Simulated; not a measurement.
## One crystal, many levels of theory: Ge3H2 (hydrogen-terminated (001) film, symmetric dihydride, 6 layers)

Wanted: a ladder of band gaps for Ge3H2 (hydrogen-terminated (001) film, symmetric dihydride, 6 layers), from density functionals to G0W0.

Calculated with an electronic-structure code; density functionals, hybrids and G0W0, plane waves, PAW.

### Step 1. The structure

The cell holds 10 atoms: 6 Ge and 4 H. Its edges and angles: a = 4.001 Å, b = 4.001 Å, c = 40.900 Å, α = 90.0°, β = 90.0°, γ = 90.0°. It derives from Ge. Vacuum lies along c.

The structure was relaxed with PBEsol (ions only). The runs that relaxed it are not among those shown. The Coulomb interaction is cut off across the vacuum.

The logs state that the PAW files were generated under PBE.

### Step 2. PBEsol on the 6×6×1 mesh

Levels along a band path and on the mesh show where this functional puts the band edges.

This step: DFT, PBEsol, plane waves, PAW; PAW set soft_1.

The input, input.yaml:

```yaml
crystal:
  lattice:
    - [4.000810168, 0.0, 0.0]
    - [0.0, 4.000810168, 0.0]
    - [0.0, 0.0, 40.9]
  atoms:
    - { symbol: Ge, position: [0.0, 0.0, 0.4145041063] }
    - { symbol: Ge, position: [0.5, 0.0, 0.4482977143] }
    - { symbol: Ge, position: [0.5, 0.5, 0.4827847424] }
    - { symbol: Ge, position: [0.0, 0.5, 0.5172152576] }
    - { symbol: Ge, position: [0.0, 0.0, 0.5517022857] }
    - { symbol: Ge, position: [0.5, 0.0, 0.5854958937] }
    - { symbol: H, position: [0.0, 0.6953362577, 0.3916264296] }
    - { symbol: H, position: [1.0, 0.3046637423, 0.3916264296] }
    - { symbol: H, position: [0.5, 0.6953362577, 0.6083735704] }
    - { symbol: H, position: [0.5, 0.3046637423, 0.6083735704] }
  periodic: [true, true, false]
kpoints:
  mp_grid: { grid: [6, 6, 1] }
  band_path:
    path: [[0, 0, 0], [0.5, 0, 0], [0.5, 0.5, 0], [0, 0.5, 0], [0, 0, 0]]
    npoints: 10
hamiltonian:
  xc: pbesol
  pseudopotentials: { kind: paw, paw: { folder: soft_1 }, xc_functional: pbe }
scf:
  occupations: { method: fermi_dirac, width: 0.02 }
  n_extra_bands: 7
output:
  eigenvalues: true
  write_density: true
  write_potential: true
  elf: true
  volumetric_format: npy
```

Started as:

```sh
dft run input.yaml --threads 3 --pin off --max-ram 92160MiB --backend cuda --events-out ev --progress --plain --runs-dir out --devices 1 --max-vram 13GiB
```

Numbers of over 12 decimals in the logs are rounded to 6 here.

The program printed:

```text
scf.n_extra_bands = 7 over 44 filled bands (N_el = 88.0): the run solves 51 bands
GPUs: using 1 of 1 available (devices: 1).
Engine: dft, x86_64-unknown-linux-gnu
Pseudopotentials: kind: paw
Pseudopotential: Ge, paw, valence charge 14, recommended cutoff 420 eV (normal), soft_1/Ge.paw
Pseudopotential: H, paw, valence charge 1, recommended cutoff 420 eV (normal), soft_1/H.paw
Functional definition: PBEsol
  exchange = pbesol_x
  correlation = pbesol_c
device memory: the entry about to start is reckoned to put 6.3 GiB on a device that reports 55.8 GiB free (of which the cap on the GPU budget leaves the run 13.0 GiB)
GPU FFT provider: cuFFT
GPU libraries: cuBLAS 13.8.2, cuFFT 12.4.0, cuSOLVER 12.3.4
Crystal: 10 atoms, lattice volume = 654.665 Å³
Basis set: ecut = 420 eV, 12809 PW (Γ)
Bands: 51, of which v1, the nominal top of the filled ones, is band 44 counted from 1 (43 counted from 0)
Symmetry: 8 space group operations
Space group: Pmma (ITA 51), of the structure as read, at distance tolerance 8.7e-5 Å
k-points: 16 of 36
Non-local potential: Ge, projectors of the file, l = 0: 2, l = 1: 2, l = 2: 3, l = 3: 1
Non-local potential: H, projectors of the file, l = 0: 2, l = 1: 1
PAW form: soft (Blöchl's): semilocal exchange-correlation on the pseudo side does not see the compensation charge
PAW frozen core: Ge, regenerated for the run's functional, and the local potential with it (the file was generated under x = pbe(κ = 0.804, μ = 0.219515), c = pbe(β = 0.066725))
PAW one-centre angular grid: Ge, 590 points (default); XC on 64 Gauss nodes
PAW one-centre angular grid: H, 110 points (default); XC on 64 Gauss nodes
Initial density: superposition of atomic densities (neutral atoms: chi_scale 0, normalization atom)
Initial wavefunctions: pseudopotential atomic-orbital guess
GPU buffer pool allocated for 209952 grid points (all kernels)
GPU transforms: local potential and band sums: pruned to the plane-wave sphere, on 27×27×288
Functional: x = pbesol(κ = 0.804, μ = 0.123457), c = pbesol(β = 0.046)
SCF iter   1: F=—  HF=-25583.366107 eV  |F-HF|=—  |Δ(HF+E_count)|=         —  Δρ=2.63e-2  dr2=3.84e0  ethr=3.10e-3  ⟨swp⟩=12.6  Hψ=3793  notcnv=0
preconditioner: auto → Resta (q_TF=auto, 1.953 Å⁻¹)  ε∞=1.4  [insulator: Δε(μ)=1.288 eV  Ē_g=21.342 eV  σ=0.020 eV  W_gap=1.00  n_scr=84 (ndim 8)  ℏωp=13.6 eV  f_vac=0.717  D(μ)=0.00/eV (n_scr^D=0)  ε∞_Penn≈1.4  vacuum switching on, ρ_ref=3.3e-2 e/Å³]
SCF iter   2: F=—  HF=-25582.485669 eV  |F-HF|=—  |Δ(HF+E_count)|=   8.80e-1  Δρ=1.11e-2  dr2=8.56e-1  ethr=3.10e-3  ⟨swp⟩=3.2  Hψ=1232  notcnv=0  defer=39
SCF iter   3: F=—  HF=-25582.605019 eV  |F-HF|=—  |Δ(HF+E_count)|=   1.19e-1  Δρ=5.30e-3  dr2=1.88e0  ethr=9.73e-4  ⟨swp⟩=5.2  Hψ=1546  notcnv=0  defer=38
SCF iter   4: F=—  HF=-25582.291181 eV  |F-HF|=—  |Δ(HF+E_count)|=   3.14e-1  Δρ=1.31e-3  dr2=8.90e-3  ethr=9.73e-4  ⟨swp⟩=3.9  Hψ=1253  notcnv=0  defer=40
SCF iter   5: F=—  HF=-25582.290252 eV  |F-HF|=—  |Δ(HF+E_count)|=   9.29e-4  Δρ=4.60e-4  dr2=6.24e-4  ethr=1.01e-5  ⟨swp⟩=3.4  Hψ=1316  notcnv=0  defer=40
SCF iter   6: F=—  HF=-25582.290570 eV  |F-HF|=—  |Δ(HF+E_count)|=   3.18e-4  Δρ=8.53e-5  dr2=3.23e-5  ethr=7.09e-7  ⟨swp⟩=3.6  Hψ=1696  notcnv=0  defer=40
SCF iter   7: F=—  HF=-25582.290814 eV  |F-HF|=—  |Δ(HF+E_count)|=   2.44e-4  Δρ=2.15e-5  dr2=2.49e-6  ethr=3.67e-8  ⟨swp⟩=2.6  Hψ=1518  notcnv=0  defer=40
SCF iter   8: F=—  HF=-25582.290815 eV  |F-HF|=—  |Δ(HF+E_count)|=   7.16e-7  Δρ=7.28e-6  dr2=2.69e-7  ethr=2.83e-9  ⟨swp⟩=3.0  Hψ=1649  notcnv=0  defer=40
SCF iter   9: F=-25582.290815 eV  HF=-25582.290815 eV  |F-HF|=3.79e-9  |Δ(HF+E_count)|=   3.15e-7  Δρ=1.43e-6  dr2=9.51e-9  ethr=1.14e-10  ⟨swp⟩=14.9  Hψ=3522  notcnv=0
SCF 1 converged in 9 iterations: F = -25582.290815 eV  dr2 = 9.51e-9
[...]
device memory: the entry about to start is reckoned to put 4.7 GiB on a device that reports 48.1 GiB free (of which the cap on the GPU budget leaves the run 13.0 GiB)
NSCF: frozen V_eff on 41 k-points
WARN: The output density's exchange-correlation potential varies sharply where the density is thin. Do not read a vacuum level from v_tot or v_xc, or from such a field of the output density. On a cell that repeats whose density bears no net charge and no dipole along the vacuum's axis use v_es (v_loc + v_h of the components); under efield.dipole_correction with no amplitude use v_es + v_field, which holds any externa [...]
SCF converged after 9 iterations
Free energy (F): -25582.290815 eV
Harris-Foulkes:  -25582.290815 eV  (|F-HF|=3.79e-9)
Internal energy: -25582.290815 eV  (E = F + TS)
E sigma→0 (E₀):  -25582.290815 eV
Fermi energy:    -4.128438 eV
--- Per-component energies (eV) ---
  E_band       = -1997.967774
  E_kinetic    = 610.480078
  E_local      = -332816.289123  (includes V_loc(G=0)·N_el)
  E_nonlocal   = 1322.497990
  E_hartree    = 165540.100432
  E_xc         = -460.351987
  E_vxc        = -434.991181  (∫ρ·V_xc dr)
  E_paw        = -11840.467770  (= ΣΔE_a)
  E_vpaw       = -1759.868470  (= ΣTr[D̂ρ^β])
  E_aug_tail   = -0.003594  (compensation charges beyond the density's cutoff)
  E_ewald      = 152056.235533
  E_core_change = 5.507627  (= ΣΔE_core)
  E_smearing   = -0.000000  (= −TS)
  E_closure    = 0.000000  (closes the sum)
  Σ components = -25582.290815   (vs F -25582.290815, Δ=0.00e0)
--- Band table (eV; the first three rows and the last of 16) ---
  k-point 0: bands = [... 40 lower, -5.9854, -5.8774, -4.7613, -4.7482, -3.5188, -3.2591, -3.0565, -2.3413, ... 3 higher]
  k-point 1: bands = [... 40 lower, -6.1971, -5.8714, -5.2655, -4.8010, -3.0322, -2.8165, -2.6678, -1.6471 (-1.6471°), ... 3 higher]
  k-point 2: bands = [... 40 lower, -6.2202, -5.8187, -5.6178, -5.0284, -3.0921, -2.9290, -2.4593, -1.0166, ... 3 higher]
  k-point 15: bands = [... 40 lower, -7.6320, -7.6320, -7.2651, -7.2651, -2.8043, -2.8043, -2.1822, -2.1822, ... 3 higher]
  ° read free of the cell's end (the report's vacuum.weakly_bound_levels)
```

It took 17 s on 1 × NVIDIA H100 80GB HBM3 (shared by 6 runs) with 3 threads of AMD EPYC 7R13 (Zen 3), shared host; peak memory 1.2 GiB.

This step gave:

- filled bands: 44
- gap: 1.229 eV
- valence top at: Γ
- conduction bottom at: Γ
- least direct gap: 1.229 eV
- cell height: 40.9 Å
- thickness between outer atoms: 8.865 Å
- ionisation potential (top face): 4.748 eV
- electron affinity (top face): 3.519 eV

Over mesh and path the gap is 1.229 eV, direct, at k = Γ. The program's warnings for this run: xc potential rough in thin density.

### Step 3. PBEsol+SOC on the 6×6×1 mesh

This run has two-component orbitals with spin-orbit coupling.

This step: DFT, PBEsol with spin-orbit coupling, plane waves, PAW; PAW set soft_1.

input.yaml: that of step 2 with these lines changed.

```diff
@@ -20,15 +20,14 @@
   band_path:
-    path: [[0, 0, 0], [0.5, 0, 0], [0.5, 0.5, 0], [0, 0.5, 0], [0, 0, 0]]
-    npoints: 10
+    path: [[0.0, 0.0, 0.0], [0.5, 0.0, 0.0], [0.5, 0.5, 0.0], [0.0, 0.5, 0.0]]
+    npoints: 1
 hamiltonian:
   xc: pbesol
-  pseudopotentials: { kind: paw, paw: { folder: soft_1 }, xc_functional: pbe }
+  pseudopotentials: { kind: paw_fr, paw: { folder: soft_1 }, xc_functional: pbe }
 scf:
   occupations: { method: fermi_dirac, width: 0.02 }
-  n_extra_bands: 7
+  n_extra_bands: 14
+magnetization:
+  noncollinear: true
+  spin_orbit: true
 output:
   eigenvalues: true
-  write_density: true
-  write_potential: true
-  elf: true
-  volumetric_format: npy
```

The program printed:

```text
[...]
GPUs: using 1 of 1 available (devices: 1).
[...]
non-collinear run that drives no moment, with spin-orbit: no starting moment large enough to seed its density (crystal.atoms[].spin), no starting occupations that ask for one, no magnetisation constraint and no magnetic field, so the semilocal B_xc is pinned to zero
[...]
GPU FFT provider: cuFFT
GPU libraries: cuBLAS 13.8.2, cuFFT 12.4.0, cuSOLVER 12.3.4
Crystal: 10 atoms, lattice volume = 654.665 Å³
Basis set: ecut = 420 eV, 12809 PW (Γ)
Bands: 102, of which v1, the nominal top of the filled ones, is band 88 counted from 1 (87 counted from 0)
Symmetry: 8 space group operations + 8 with time reversal
[...]
k-points: 16 of 36
Projection manifold: j_resolved (fully-relativistic pseudo-atomic orbitals)
[...]
GPU buffer pool allocated for 209952 grid points (all kernels)
[...]
site 6: m = (+0.0000, +0.0000, +0.0000) μB, |m| = 0.0000 μB  (R = 0.63 Å)
  site 7: m = (+0.0000, +0.0000, +0.0000) μB, |m| = 0.0000 μB  (R = 0.63 Å)
  site 8: m = (+0.0000, +0.0000, +0.0000) μB, |m| = 0.0000 μB  (R = 0.63 Å)
  site 9: m = (+0.0000, +0.0000, +0.0000) μB, |m| = 0.0000 μB  (R = 0.63 Å)
Free energy (F): -25582.855930 eV
[...]
Internal energy: -25582.855930 eV  (E = F + TS)
E sigma→0 (E₀):  -25582.855930 eV
Fermi energy:    -4.096950 eV
[...]
--- Band table (eV; the first three rows and the last of 16) ---
  k-point 0: bands = [... 84 lower, -4.8269, -4.8269, -4.6772, -4.6772, -3.5164, -3.5164, -3.2575, -3.2575, ... 10 higher]
  k-point 1: bands = [... 84 lower, -5.2735, -5.2735, -4.7896, -4.7896, -3.0311, -3.0311, -2.8165, -2.8165, ... 10 higher]
  k-point 2: bands = [... 84 lower, -5.6055, -5.6055, -5.0227, -5.0227, -3.0913, -3.0913, -2.9280, -2.9280, ... 10 higher]
  k-point 15: bands = [... 84 lower, -7.2659, -7.2659, -7.2659, -7.2659, -2.8029, -2.8029, -2.8029, -2.8029, ... 10 higher]
  ° read free of the cell's end (the report's vacuum.weakly_bound_levels)
[key lines of the parts left out:]
SCF converged after 9 iterations
Magnetization: |M| = 0.0000 μB,  M = (+0.0000, +0.0000, +0.0000) μB
```

Run time: 11 s. Hardware: 1 × NVIDIA H100 80GB HBM3 (shared by 6 runs) with 3 threads; peak memory 1.2 GiB; 13 s of CPU time.

This step gave:

```yaml
gap: 1.161 eV
valence_top_at: Γ
conduction_bottom_at: Γ
least_direct_gap: 1.161 eV
cell_height: 40.9 Å
thickness_between_outer_atoms: 8.865 Å
ionisation_potential_top_face: 4.677 eV
electron_affinity_top_face: 3.516 eV
```

Over mesh and listed points the gap is 1.161 eV, direct, at k = Γ. PBEsol+SOC against PBEsol: 1.161 − 1.229 = −0.068 eV, with the same mesh, set of files (read in its fully relativistic form for the spin-orbit run) and cutoff, and both edges at the same k points. The spin-orbit run sees mesh and listed points alone, so its gap is an upper bound: the coupling can move an edge off these points, and the change over the zone, its sign included where it is small, is not known.

### Step 4. HSE06 on the 6×6×1 mesh

HSE06 mixes in a quarter of exact exchange at short range.

This step: DFT, HSE06, plane waves, PAW; PAW set soft_1.

input.yaml: that of step 3 with these lines changed.

```diff
@@ -23,10 +23,7 @@
 hamiltonian:
-  xc: pbesol
-  pseudopotentials: { kind: paw_fr, paw: { folder: soft_1 }, xc_functional: pbe }
+  xc: hse06
+  pseudopotentials: { kind: paw, paw: { folder: soft_1 } }
 scf:
-  occupations: { method: fermi_dirac, width: 0.02 }
-  n_extra_bands: 14
-magnetization:
-  noncollinear: true
-  spin_orbit: true
+  occupations: { method: fixed }
+  n_extra_bands: 7
 output:
```

The program printed:

```text
[...]
GPUs: using 1 of 1 available (devices: 1).
[...]
davidson cushion auto → on  (no smearing: the cushion is to keep the highest requested band from converging to the state above it; pin scf.eigensolver.cushion to override)
[...]
GPU FFT provider: cuFFT
GPU libraries: cuBLAS 13.8.2, cuFFT 12.4.0, cuSOLVER 12.3.4
Crystal: 10 atoms, lattice volume = 654.665 Å³
Basis set: ecut = 420 eV, 12809 PW (Γ)
[...]
k-point 0: bands = [... 40 lower, -6.4541, -6.2655, -5.1829, -5.1199, -3.1311, -2.9798, -2.6290, -1.9855, ... 3 higher]
  k-point 1: bands = [... 40 lower, -6.6451, -6.3328, -5.7078, -5.1682, -2.7271, -2.4700, -2.2381, -1.2610, ... 3 higher]
  k-point 2: bands = [... 40 lower, -6.7240, -6.3080, -6.0650, -5.4244, -2.7124, -2.5736, -2.0569, -0.6194, ... 3 higher]
  k-point 15: bands = [... 40 lower, -8.2469, -8.2469, -7.8993, -7.8993, -2.4818, -2.4818, -1.8259, -1.8259, ... 3 higher]
  the weakly bound empty levels are not read free of the cell's end (exact_exchange)
[key lines of the parts left out:]
Free energy (F): -25837.569151 eV
Fermi energy:    -5.119917 eV
```

It took 66 s on 1 × NVIDIA H100 80GB HBM3 (shared by 6 runs) with 3 threads; peak memory 2.1 GiB.

This step gave:

```
gap                             : 1.989 eV
valence top at                  : Γ
conduction bottom at            : Γ
least direct gap                : 1.989 eV
ionisation potential (top face) : 5.120 eV
electron affinity (top face)    : 3.131 eV
exact-exchange fraction         : 0.25
```

Over mesh and listed points the gap is 1.989 eV, direct, at k = Γ. HSE06 against PBEsol: 1.989 − 1.229 = +0.760 eV, with the same mesh, files and cutoff, and both edges at the same k points.

### Step 5. G0W0@PBEsol, 4×4×1 mesh, 965 empty bands, screening to 75 eV, PAW set soft_1 files

G0W0 replaces the xc potential by a self-energy built once from the orbitals of the start. Levels are corrected in the window of bands that the input names, at points of the mesh.

This step: G0W0 on PBEsol, plane waves, PAW; PAW set soft_1.

input.yaml: that of step 4 with these lines changed.

```diff
@@ -18,13 +18,14 @@
 kpoints:
-  mp_grid: { grid: [6, 6, 1] }
-  band_path:
-    path: [[0.0, 0.0, 0.0], [0.5, 0.0, 0.0], [0.5, 0.5, 0.0], [0.0, 0.5, 0.0]]
-    npoints: 1
+  mp_grid: { grid: [4, 4, 1] }
 hamiltonian:
-  xc: hse06
-  pseudopotentials: { kind: paw, paw: { folder: soft_1 } }
+  xc: pbesol
+  pseudopotentials: { kind: paw, paw: { folder: soft_1 }, xc_functional: pbe }
 scf:
   occupations: { method: fixed }
-  n_extra_bands: 7
-output:
-  eigenvalues: true
+  convergence: { dr2_threshold: 1.0e-10 }
+gw:
+  n_empty_bands: 965
+  ecut_chi: 75.0
+  qp_bands: [v3, c3]
+  qp_kpoints: band_edges
+  screening: { model: contour_deformation }
```

The program printed:

```text
GPUs: using 1 of 1 available (devices: 1).
[...]
GPU FFT provider: cuFFT
GPU libraries: cuBLAS 13.8.2, cuFFT 12.4.0, cuSOLVER 12.3.4
Crystal: 10 atoms, lattice volume = 654.665 Å³
Basis set: ecut = 420 eV, 12809 PW (Γ)
Bands: 54, of which v1, the nominal top of the filled ones, is band 44 counted from 1 (43 counted from 0)
[... 1 set-up line left out ...]
[...]
k-points: 9 of 16
[...]
1    43     -5.3483   -15.2930     1.2512   -13.6419  0.7313    -5.7542    -5.7482  root
[...]
8    44     -7.2345   -15.1816     2.0437   -12.6339  0.7052    -7.7510    -7.7385  root
     8    45     -2.7729    -6.8273    -3.6023   -10.6402  0.7464    -2.5608    -2.5623  root
     8    46     -2.7729    -6.8273    -3.6023   -10.6402  0.7464    -2.5608    -2.5623  root
     8    47     -2.1497    -7.3705    -3.7174   -11.3417  0.7434    -1.8936    -1.8959  root
[key lines of the parts left out:]
SCF converged after 11 iterations
Free energy (F): -25582.070505 eV
Fermi energy:    -4.710460 eV
```

Run time: 55 s. Hardware: 1 × NVIDIA H100 80GB HBM3 (shared by 6 runs) with 3 threads; peak memory 4.9 GiB; 91 s of CPU time.

This step gave:

```yaml
bands_summed: 1009
plane_waves_in_the_screening_matrix: 925
g0w0_gap_over_the_corrected_points: 2.019 eV
k_of_the_valence_top: 0, 0, 0
k_of_the_conduction_bottom: 0, 0, 0
starting_gap_on_the_mesh: 1.222 eV
z_at_the_valence_top: 0.7354
z_at_the_conduction_bottom: 0.7451
least_direct_g0w0_gap_over_the_corrected_points: 2.019 eV
```

Over 6 of 9 irreducible mesh points the G0W0 gap is 2.019 eV, direct, at k = Γ. The PBEsol gap of this run on the mesh is 1.222 eV. Other states bound it: the two that bound the G0W0 gap lie 1.235 eV apart in PBEsol, so state for state the correction is 2.019 − 1.235 = +0.784 eV, while gap against gap it is 2.019 − 1.222 = +0.797 eV.

### Step 6. All levels together

Each gap is the least one over the points named; times are wall times on shared hosts, not benchmarks. A G0W0 time includes the run's own self-consistent start. Runs with listed points see these and the mesh alone, so an edge that moves elsewhere is missed. Rows marked * are further runs, not shown as steps, whose inputs differ from the G0W0 step on the same start in the columns given; solver thresholds can differ too.

```tsv
level	mesh	files, cutoff	bands summed, screening	points	gap (eV)	valence top	conduction bottom	least direct gap (eV)	time
PBEsol	6×6×1	soft_1 PAW, 420 eV	-	mesh and path	1.229	Γ	Γ	1.229	17 s
PBEsol+SOC	6×6×1	soft_1 PAW, 420 eV	-	mesh and listed points	1.161	Γ	Γ	1.161	11 s
HSE06	6×6×1	soft_1 PAW, 420 eV	-	mesh and listed points	1.989	Γ	Γ	1.989	66 s
G0W0@PBEsol*	4×4×1	soft_1 PAW, 420 eV	434, 41 eV	6 of 9 irreducible mesh points	1.913	Γ	Γ	1.913	26 s
G0W0@PBEsol	4×4×1	soft_1 PAW, 420 eV	1009, 75 eV	6 of 9 irreducible mesh points	2.019	Γ	Γ	2.019	55 s
```

### Step 7. Summary of results

| Quantity | Value |
| --- | --- |
| PBEsol, over mesh and path | 1.229 eV |
| PBEsol+SOC, over mesh and listed points | 1.161 eV |
| HSE06, over mesh and listed points | 1.989 eV |
| G0W0@PBEsol (1009 bands, 4×4×1), over 6 of 9 irreducible mesh points | 2.019 eV |
| known limits | finite bands, screening cutoff and k mesh; no spin-orbit coupling in G0W0 |

What this shows: The rows run from 1.161 eV (PBEsol+SOC) to 2.019 eV (G0W0@PBEsol (1009 bands, 4×4×1)). They differ in mesh, bands and screening cutoff of G0W0 and the points over which the gap was sought as well as in level, so only pairs that share these are like for like. PBEsol+SOC against PBEsol: 1.161 − 1.229 = −0.068 eV, with the same mesh, set of files (read in its fully relativistic form for the spin-orbit run) and cutoff, and both edges at the same k points. The spin-orbit run sees mesh and listed points alone, so its gap is an upper bound: the coupling can move an edge off these points, and the change over the zone, its sign included where it is small, is not known. HSE06 against PBEsol: 1.989 − 1.229 = +0.760 eV, with the same mesh, files and cutoff, and both edges at the same k points. G0W0@PBEsol (1009 bands, 4×4×1) moves the gap of its own start on the mesh by 2.019 − 1.222 = +0.797 eV, with other states at the edges (they lie 1.235 eV apart at the start). Both edges that PBEsol shows over mesh and path lie at k points where levels were corrected. Levels at other points were not corrected, so a lower G0W0 gap elsewhere in the zone is not ruled out. What spin-orbit coupling does to the G0W0 levels was not computed, so no sum with the G0W0 gap is formed. For G0W0@PBEsol: from 434 bands and 41 eV to 1009 bands and 75 eV the gap moves by 2.019 − 1.913 = +0.106 eV; bands and screening cutoff rise together, so their parts are not told apart. The states that bound the gap change along the series, so no limit is drawn and it is not known. The G0W0 runs are scalar-relativistic. No pair of G0W0 runs that differ in the mesh alone is shown (4×4×1 is a supercell whose nearest images lie 16 Å apart), so the error from the mesh is not known here. G0W0 is shown with one set of atomic data (soft_1 PAW), so the error from the files is not known here.

[Paths, hosts, dates, memory and timing lines, banners, echoed tables and standing remarks are left out of the program output.]

[Logs are printed without paths, hosts, clocks, repeated set-up lines and the standing remarks that a program may print on its own settings, such as how far it seeks lower states.]

[Runs of the session that timed out or met a known fault of the program may be left out.]

[Cells called generated may have been cut or substituted from an entry of the Crystallography Open Database or the Materials Project.]

[Hosts, paths, dates, database ids (printed as entryN), source tags and the programs' standing remarks are cut or masked in the printed files.]
